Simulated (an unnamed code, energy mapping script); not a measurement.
**EuSe in the rock-salt structure: J from the energies of magnetic orders**

How strongly do the moments of EuSe in the rock-salt structure couple under PBE+U (6 eV)? The plan is to run several orders and fit a Heisenberg model.

Main program and level: unnamed code; PBE with U = 6 eV on Eu f, ortho-atomic projectors; plane waves, U on orthogonalised atomic orbitals unless named otherwise, collinear spin, no spin–orbit coupling.

Report form: the programs' logs are mostly left out.

### 1. The starting structure

It takes space group Fm-3m (No. 225, cubic). Conventional cell: a = 6.235 Å, b = 6.235 Å, c = 6.235 Å, α = 90.00°, β = 90.00°, γ = 90.00°. Nearest to Eu lie 6 Se at 3.12 Å. Se has 6 Eu at 3.12 Å nearest. rocksalt prototype, lattice guessed from radii. Farther neighbours and most contacts between anions are not listed.

This cell was built for the study (rocksalt prototype, lattice guessed from radii), not taken from an experiment; the compound need not form in this structure.

The cell was relaxed beforehand in the unnamed code under PBE with U = 6 eV on Eu f, ortho-atomic projectors, from parallel moments.

The U corrects the self-interaction that lets semilocal functionals spread d and f electrons too far. Its value here is typed, not computed.

### 2. A first run with parallel moments

One run in the crystal's own cell, under PBE with U = 5.4 eV on Eu f, ortho-atomic projectors, shows which elements keep a moment. Transition or f elements with 0.3 μB or more enter the spin model; moments induced on other atoms do not.

input.yaml reads:

```yaml
crystal:
  lattice:
    - [0.0, 3.117378743, 3.117378743]
    - [3.117378743, 0.0, 3.117378743]
    - [3.117378743, 3.117378743, 0.0]
  atoms:
    - { symbol: Eu, position: [0.0, 0.0, 0.0], spin: 7.0 }
    - { symbol: Se, position: [0.5, 0.5, 0.5] }
magnetization:
  spin_polarized: true
kpoints:
  mp_grid: { grid: [7, 7, 7] }
hamiltonian:
  xc: pbe
  hubbard:
    sites: [{ species: Eu, l: f, u_eff: 5.4 }]
    projectors: ortho-atomic
scf:
  occupations: { method: fermi_dirac, width: 0.05 }
output:
  eigenvalues: true
```

Launch:

```sh
$ dft run input.yaml --threads 4 --pin off --max-ram 8192MiB --backend cpu --events-out ev --progress --plain --runs-dir out
```

Elapsed: 6.3 s, on 4 threads of Arm Neoverse N1, shared host; peak memory 0.39 GiB.

Spin moment in the sphere by atom:

| atom | spin moment in the sphere (μB) |
| --- | --- |
| Eu1 | 6.91 |
| Se2 | -0.06 |

The run ends ferromagnetic; Eu carries the moments.

### 3. One set of occupation matrices for all orders

A corrected shell can settle in several orbital fillings. One parallel run, with an occupation width a fifth wider than the orders use, therefore is to supply the occupation matrices. All orders start from them.

input.yaml, the sections that differ from step 2:

```yaml
hamiltonian:
  xc: pbe
  hubbard:
    sites: [{ species: Eu, l: f, u_eff: 6.0 }]
    projectors: ortho-atomic
scf:
  occupations: { method: fermi_dirac, width: 0.06 }
# crystal, magnetization, kpoints, output: as in step 2
```

Run time: 9.7 s. Hardware: 4 threads; peak memory 0.39 GiB.

Numbers from this step:

```
final state                       : ferromagnetic
electrons in the corrected shells : 6.975 e
largest moment                    : 6.909 μB
```

### 4. Parallel start in cell A (4 atoms)

The parallel order is the zero of energy for this cell and mesh.

input.yaml reads:

```yaml
crystal:
  lattice:
    - [0.0, -3.117378743, -3.117378743]
    - [-3.117378743, 0.0, -3.117378743]
    - [3.117378743, 3.117378743, -6.234757486]
  atoms:
    - { symbol: Eu, position: [0.5, 0.5, 0.5], spin: 7.0 }
    - { symbol: Eu, position: [0.0, 0.0, 0.0], spin: 7.0 }
    - { symbol: Se, position: [0.75, 0.75, 0.75] }
    - { symbol: Se, position: [0.25, 0.25, 0.25] }
magnetization:
  spin_polarized: true
kpoints:
  mp_grid: { grid: [7, 7, 7] }
hamiltonian:
  xc: pbe
  hubbard:
    sites:
      - { species: Eu, l: f, u_eff: 6.0 }
      - { site: 0, l: f, u_eff: 6.0, starting_ns: [{ spin: up, occupation_matrix: eu1_major }, { spin: down, occupation_matrix: eu1_minor }] }
      - { site: 1, l: f, u_eff: 6.0, starting_ns: [{ spin: up, occupation_matrix: eu1_major }, { spin: down, occupation_matrix: eu1_minor }] }
    projectors: ortho-atomic
    occupation_matrices:
      eu1_major:
        matrix:
          - [0.994, 0.0, 0.0, 0.0, 0.0, 0.0, 0.0]
          - [0.0, 0.995, 0.0, 0.0, 0.0, 0.001, 0.0]
          - [0.0, 0.0, 0.995, 0.0, 0.0, 0.0, -0.001]
          - [0.0, 0.0, 0.0, 0.996, 0.0, 0.0, 0.0]
          - [0.0, 0.0, 0.0, 0.0, 0.996, 0.0, 0.0]
          - [0.0, 0.001, 0.0, 0.0, 0.0, 0.995, 0.0]
          - [0.0, 0.0, -0.001, 0.0, 0.0, 0.0, 0.995]
      eu1_minor:
        matrix:
          - [0.002, 0.0, 0.0, 0.0, 0.0, 0.0, 0.0]
          - [0.0, 0.001, 0.0, 0.0, 0.0, -0.001, 0.0]
          - [0.0, 0.0, 0.001, 0.0, 0.0, 0.0, 0.001]
          - [0.0, 0.0, 0.0, 0.001, 0.0, 0.0, 0.0]
          - [0.0, 0.0, 0.0, 0.0, 0.001, 0.0, 0.0]
          - [0.0, -0.001, 0.0, 0.0, 0.0, 0.002, 0.0]
          - [0.0, 0.0, 0.001, 0.0, 0.0, 0.0, 0.002]
scf:
  occupations: { method: fermi_dirac, width: 0.05 }
output:
  eigenvalues: true
  write_density: true
  write_potential: true
  elf: true
  volumetric_format: npy
```

The job ended after 92 s (4 threads; peak memory 1.2 GiB).

Spin moment in the sphere by atom:

```csv
atom,spin moment in the sphere (μB)
Eu1,6.91
Eu2,6.91
Se3,-0.06
Se4,-0.06
```

The run ends ferromagnetic.

Spin density in the ac plane at fractional y = 0.000, with atoms of Eu within 0.2 Å of it.

Ten even steps from '_' (0 e/Å³) to '@' (15 e/Å³), each cell a mean:
```
##==______________________--
::..________________________
____________________________
____________________________
____________________________
____________________________
____________________________
____________________________
____________________________
____________________________
____________________________
____________________________
____________________________
____________________________
____________________________
____________________________
____________________________
____________________________
____________________________
____________________________
____________________________
____________________________
==..____________________..==
@@==____________________::##
```
Columns run along a (4.4 Å), rows up along c (7.6 Å). Atoms in or near the plane, at fractional coordinates: Eu at (0.00, 0.00).

ELF in the ac plane at fractional y = 0.000, with atoms of Eu within 0.2 Å of it. It is the smooth field of the valence electrons, not physical close to the nuclei.

Ten even steps from '_' (0.03) to '@' (0.80), each cell a mean:
```
::**@@##::____..____..##@@**
%%@@@@**::__::----..__--%%@@
%%%%##==....++####++::..--##
--==--....--##@@@@@@##--....
________..**@@@@@@@@@@##--__
________--##@@@@@@@@@@@@##--
::____..--##@@@@@@@@@@@@%%**
--______::**%%@@@@@@@@@@%%##
::______..--**%%@@@@@@@@%%**
..________..--++########**==
____________..::--======--::
______....______..........__
__..::----::....____________
::==++******++--..__________
--**%%%%@@%%%%##==..______..
==##@@@@@@@@@@%%##==..____..
==##@@@@@@@@@@@@%%++::____..
::**%%@@@@@@@@@@@@**::______
__::**@@@@@@@@@@%%++..______
..__::**%%@@@@@@##::__..::::
**--..::++%%%%%%==....==**##
@@%%++....==++==::__--##@@@@
**@@%%--____....____==@@@@**
__**@@**..__________--%%%%::
```
Columns run along a (4.4 Å), rows up along c (7.6 Å). Atoms in or near the plane, at fractional coordinates: Eu at (0.00, 0.00).

### 5. Run 2 (compensated +−; cell A, 4 atoms)

This order reverses 6 of the 12 neighbours at 4.41 Å and 6 of the 6 neighbours at 6.24 Å, counted for an average magnetic atom.

input.yaml, as its differences from that of step 4:

```diff
@@ -7,3 +7,3 @@
     - { symbol: Eu, position: [0.5, 0.5, 0.5], spin: 7.0 }
-    - { symbol: Eu, position: [0.0, 0.0, 0.0], spin: 7.0 }
+    - { symbol: Eu, position: [0.0, 0.0, 0.0], spin: -7.0 }
     - { symbol: Se, position: [0.75, 0.75, 0.75] }
@@ -20,3 +20,3 @@
       - { site: 0, l: f, u_eff: 6.0, starting_ns: [{ spin: up, occupation_matrix: eu1_major }, { spin: down, occupation_matrix: eu1_minor }] }
-      - { site: 1, l: f, u_eff: 6.0, starting_ns: [{ spin: up, occupation_matrix: eu1_major }, { spin: down, occupation_matrix: eu1_minor }] }
+      - { site: 1, l: f, u_eff: 6.0, starting_ns: [{ spin: up, occupation_matrix: eu1_minor }, { spin: down, occupation_matrix: eu1_major }] }
     projectors: ortho-atomic
```

Run time: 41 s. Hardware: 4 threads; peak memory 1.1 GiB; 2.2 min of CPU time.

Spin moment in the sphere by atom:

```csv
atom,spin moment in the sphere (μB)
Eu1,6.91
Eu2,-6.91
Se3,0.00
Se4,0.00
```

The run ends antiferromagnetic, 0.60 meV a magnetic atom above the parallel order of its cell.

Spin density in the ac plane at fractional y = 0.000, with atoms of Eu within 0.2 Å of it.

Ten even steps from '0' (-15 e/Å³) to '9' (0 e/Å³), each cell a mean:
```
25999999999996
78999999999999
99999999999999
99999999999999
99999999999999
99999999999999
99999999999999
99999999999999
99999999999999
99999999999999
99999999999999
99999999999999
99999999999999
99999999999999
99999999999999
99999999999999
99999999999999
99999999999999
99999999999999
99999999999999
99999999999999
99999999999999
58999999999985
05999999999972
```
Columns run along a (4.4 Å), rows up along c (7.6 Å). Atoms in or near the plane, at fractional coordinates: Eu at (0.00, 0.00).

ELF in the ac plane at fractional y = 0.000, with atoms of Eu within 0.2 Å of it. It is the smooth field of the valence electrons, not physical close to the nuclei.

Values, 24 rows by 14 columns, each cell a mean:
```
0.24 0.53 0.78 0.61 0.22 0.05 0.08 0.12 0.09 0.06 0.17 0.59 0.76 0.57
0.72 0.75 0.77 0.55 0.19 0.08 0.21 0.34 0.31 0.16 0.10 0.32 0.65 0.76
0.71 0.71 0.64 0.36 0.13 0.15 0.43 0.61 0.63 0.48 0.23 0.12 0.31 0.57
0.30 0.35 0.28 0.13 0.11 0.32 0.64 0.74 0.76 0.73 0.60 0.28 0.12 0.16
0.07 0.07 0.07 0.07 0.18 0.50 0.73 0.78 0.79 0.78 0.76 0.61 0.30 0.10
0.08 0.03 0.03 0.09 0.30 0.62 0.76 0.79 0.80 0.80 0.79 0.76 0.61 0.32
0.21 0.07 0.04 0.11 0.33 0.61 0.75 0.79 0.80 0.80 0.79 0.78 0.70 0.52
0.28 0.10 0.05 0.09 0.26 0.53 0.71 0.77 0.79 0.79 0.79 0.77 0.72 0.57
0.26 0.10 0.04 0.05 0.13 0.32 0.55 0.68 0.74 0.75 0.75 0.73 0.66 0.51
0.17 0.07 0.04 0.04 0.06 0.14 0.31 0.47 0.58 0.63 0.63 0.60 0.52 0.37
0.09 0.06 0.05 0.04 0.05 0.06 0.11 0.20 0.31 0.37 0.39 0.36 0.30 0.19
0.07 0.08 0.10 0.11 0.11 0.09 0.08 0.08 0.11 0.14 0.16 0.15 0.12 0.09
0.10 0.17 0.24 0.27 0.27 0.24 0.17 0.11 0.07 0.06 0.06 0.06 0.06 0.06
0.20 0.36 0.48 0.54 0.55 0.53 0.44 0.31 0.16 0.07 0.04 0.03 0.05 0.08
0.33 0.53 0.66 0.71 0.72 0.72 0.67 0.58 0.38 0.18 0.07 0.04 0.05 0.13
0.41 0.62 0.73 0.77 0.78 0.78 0.77 0.72 0.59 0.35 0.14 0.05 0.06 0.15
0.38 0.62 0.75 0.79 0.80 0.80 0.79 0.77 0.70 0.49 0.22 0.06 0.05 0.12
0.23 0.51 0.72 0.78 0.80 0.80 0.80 0.78 0.72 0.52 0.22 0.06 0.03 0.06
0.08 0.25 0.56 0.75 0.78 0.79 0.79 0.78 0.70 0.43 0.15 0.05 0.04 0.04
0.14 0.11 0.22 0.54 0.72 0.77 0.77 0.75 0.59 0.26 0.09 0.12 0.20 0.22
0.51 0.31 0.13 0.21 0.48 0.67 0.70 0.65 0.40 0.14 0.13 0.37 0.55 0.60
0.77 0.69 0.42 0.12 0.14 0.35 0.47 0.41 0.19 0.09 0.27 0.64 0.76 0.78
0.52 0.73 0.70 0.32 0.09 0.10 0.18 0.17 0.08 0.09 0.35 0.72 0.75 0.52
0.07 0.52 0.77 0.53 0.15 0.04 0.06 0.07 0.05 0.07 0.32 0.72 0.71 0.24
```
Columns run along a (4.4 Å), rows up along c (7.6 Å). Atoms in or near the plane, at fractional coordinates: Eu at (0.00, 0.00).

### 6. A changed input

The input is changed once more, to see how this run answers a poor choice.

input.yaml, as its differences from that of step 5:

```diff
@@ -43,7 +43,4 @@
   occupations: { method: fermi_dirac, width: 0.05 }
+  max_iter: 2
 output:
   eigenvalues: true
-  write_density: true
-  write_potential: true
-  elf: true
-  volumetric_format: npy
```

It took 22 s on 4 threads; peak memory 1.1 GiB.

The program's message: “Error: did not converge after 2 iterations: onsite_residual = 3.66e1 (threshold 1.00e-7), under the density mixer `msr1`, which `scf.mixing.algorithm: auto` chose by the deck's other keys (type `scf.m …”

The fault put into the input: too few SCF iterations (scf.max_iter = 2).

### 7. Order 3: parallel, cell B of 4 atoms

A new cell needs its own zero of energy.

This run holds the same structure in another cell (c 7.636 → 6.235 Å, α 73.2 → 90.0°, β 73.2 → 90.0°, γ 60.0 → 90.0°).

input.yaml, as its differences from that of step 6:

```diff
@@ -3,9 +3,9 @@
     - [0.0, -3.117378743, -3.117378743]
-    - [-3.117378743, 0.0, -3.117378743]
-    - [3.117378743, 3.117378743, -6.234757486]
+    - [0.0, 3.117378743, -3.117378743]
+    - [6.234757486, 0.0, 0.0]
   atoms:
     - { symbol: Eu, position: [0.5, 0.5, 0.5], spin: 7.0 }
-    - { symbol: Eu, position: [0.0, 0.0, 0.0], spin: -7.0 }
-    - { symbol: Se, position: [0.75, 0.75, 0.75] }
-    - { symbol: Se, position: [0.25, 0.25, 0.25] }
+    - { symbol: Eu, position: [0.0, 0.0, 0.0], spin: 7.0 }
+    - { symbol: Se, position: [0.5, 0.5, 0.0] }
+    - { symbol: Se, position: [0.0, 0.0, 0.5] }
 magnetization:
@@ -13,3 +13,3 @@
 kpoints:
-  mp_grid: { grid: [7, 7, 7] }
+  mp_grid: { grid: [6, 6, 4] }
 hamiltonian:
@@ -20,3 +20,3 @@
       - { site: 0, l: f, u_eff: 6.0, starting_ns: [{ spin: up, occupation_matrix: eu1_major }, { spin: down, occupation_matrix: eu1_minor }] }
-      - { site: 1, l: f, u_eff: 6.0, starting_ns: [{ spin: up, occupation_matrix: eu1_minor }, { spin: down, occupation_matrix: eu1_major }] }
+      - { site: 1, l: f, u_eff: 6.0, starting_ns: [{ spin: up, occupation_matrix: eu1_major }, { spin: down, occupation_matrix: eu1_minor }] }
     projectors: ortho-atomic
@@ -43,3 +43,2 @@
   occupations: { method: fermi_dirac, width: 0.05 }
-  max_iter: 2
 output:
```

Elapsed: 38 s, on 4 threads; peak memory 0.73 GiB; 1.8 min of CPU time.

The run ends ferromagnetic. For each magnetic atom its energy differs from the parallel run of the first cell by 0.72 meV, an error that one common reference would have brought in.

### 8. Order 4: compensated +−, cell B of 4 atoms

This order reverses 8 of the 12 neighbours at 4.41 Å and 0 of the 6 neighbours at 6.24 Å, counted for an average magnetic atom.

input.yaml, as its differences from that of step 7:

```diff
@@ -7,3 +7,3 @@
     - { symbol: Eu, position: [0.5, 0.5, 0.5], spin: 7.0 }
-    - { symbol: Eu, position: [0.0, 0.0, 0.0], spin: 7.0 }
+    - { symbol: Eu, position: [0.0, 0.0, 0.0], spin: -7.0 }
     - { symbol: Se, position: [0.5, 0.5, 0.0] }
@@ -20,3 +20,3 @@
       - { site: 0, l: f, u_eff: 6.0, starting_ns: [{ spin: up, occupation_matrix: eu1_major }, { spin: down, occupation_matrix: eu1_minor }] }
-      - { site: 1, l: f, u_eff: 6.0, starting_ns: [{ spin: up, occupation_matrix: eu1_major }, { spin: down, occupation_matrix: eu1_minor }] }
+      - { site: 1, l: f, u_eff: 6.0, starting_ns: [{ spin: up, occupation_matrix: eu1_minor }, { spin: down, occupation_matrix: eu1_major }] }
     projectors: ortho-atomic
```

Run time: 39 s. Hardware: 4 threads; peak memory 0.75 GiB; 2 min of CPU time.

The run ends antiferromagnetic, 3.96 meV a magnetic atom above the parallel order of its cell.

### 9. Run 5 (parallel; cell C, 6 atoms)

input.yaml, as its differences from that of step 8:

```diff
@@ -3,9 +3,11 @@
     - [0.0, -3.117378743, -3.117378743]
-    - [0.0, 3.117378743, -3.117378743]
-    - [6.234757486, 0.0, 0.0]
+    - [-6.234757486, 0.0, 0.0]
+    - [3.117378743, 6.234757486, -3.117378743]
   atoms:
-    - { symbol: Eu, position: [0.5, 0.5, 0.5], spin: 7.0 }
-    - { symbol: Eu, position: [0.0, 0.0, 0.0], spin: -7.0 }
-    - { symbol: Se, position: [0.5, 0.5, 0.0] }
-    - { symbol: Se, position: [0.0, 0.0, 0.5] }
+    - { symbol: Eu, position: [0.666666667, 0.666666667, 0.333333333], spin: 7.0 }
+    - { symbol: Eu, position: [0.333333333, 0.333333333, 0.666666667], spin: 7.0 }
+    - { symbol: Eu, position: [0.0, 0.0, 0.0], spin: 7.0 }
+    - { symbol: Se, position: [0.666666667, 0.166666667, 0.333333333] }
+    - { symbol: Se, position: [0.333333333, 0.833333333, 0.666666667] }
+    - { symbol: Se, position: [0.0, 0.5, 0.0] }
 magnetization:
@@ -13,3 +15,3 @@
 kpoints:
-  mp_grid: { grid: [6, 6, 4] }
+  mp_grid: { grid: [6, 6, 6] }
 hamiltonian:
@@ -20,3 +22,4 @@
       - { site: 0, l: f, u_eff: 6.0, starting_ns: [{ spin: up, occupation_matrix: eu1_major }, { spin: down, occupation_matrix: eu1_minor }] }
-      - { site: 1, l: f, u_eff: 6.0, starting_ns: [{ spin: up, occupation_matrix: eu1_minor }, { spin: down, occupation_matrix: eu1_major }] }
+      - { site: 1, l: f, u_eff: 6.0, starting_ns: [{ spin: up, occupation_matrix: eu1_major }, { spin: down, occupation_matrix: eu1_minor }] }
+      - { site: 2, l: f, u_eff: 6.0, starting_ns: [{ spin: up, occupation_matrix: eu1_major }, { spin: down, occupation_matrix: eu1_minor }] }
     projectors: ortho-atomic
```

The job ended after 2.1 min (4 threads; peak memory 1.7 GiB; 6.4 min of CPU time).

The run ends ferromagnetic. For each magnetic atom its energy differs from the parallel run of the first cell by 0.03 meV, an error that one common reference would have brought in.

### 10. Order 6: uncompensated ++−, cell C of 6 atoms

This order reverses 6.67 of the 12 neighbours at 4.41 Å and 2.67 of the 6 neighbours at 6.24 Å, counted for an average magnetic atom.

input.yaml, as its differences from that of step 9:

```diff
@@ -8,3 +8,3 @@
     - { symbol: Eu, position: [0.333333333, 0.333333333, 0.666666667], spin: 7.0 }
-    - { symbol: Eu, position: [0.0, 0.0, 0.0], spin: 7.0 }
+    - { symbol: Eu, position: [0.0, 0.0, 0.0], spin: -7.0 }
     - { symbol: Se, position: [0.666666667, 0.166666667, 0.333333333] }
@@ -23,3 +23,3 @@
       - { site: 1, l: f, u_eff: 6.0, starting_ns: [{ spin: up, occupation_matrix: eu1_major }, { spin: down, occupation_matrix: eu1_minor }] }
-      - { site: 2, l: f, u_eff: 6.0, starting_ns: [{ spin: up, occupation_matrix: eu1_major }, { spin: down, occupation_matrix: eu1_minor }] }
+      - { site: 2, l: f, u_eff: 6.0, starting_ns: [{ spin: up, occupation_matrix: eu1_minor }, { spin: down, occupation_matrix: eu1_major }] }
     projectors: ortho-atomic
```

The job ended after 90 s (4 threads; peak memory 1.7 GiB; 5.3 min of CPU time).

The run ends ferrimagnetic, 2.28 meV a magnetic atom above the parallel order of its cell.

(Continued in part 2 of 2.)

[Logs and program files are shortened in this print: banners, set-up blocks, solver, clock and traceback lines can be left out without a mark of their own.]

[Logs are printed without paths, hosts, clocks, repeated set-up lines and the standing remarks that a program may print on its own settings, such as how far it seeks lower states.]

[Hosts, paths, dates, database ids (printed as entryN), source tags and the programs' standing remarks are cut or masked in the printed files.]

[Where a cell is said to come from a database of computed structures, the database is the Materials Project.]
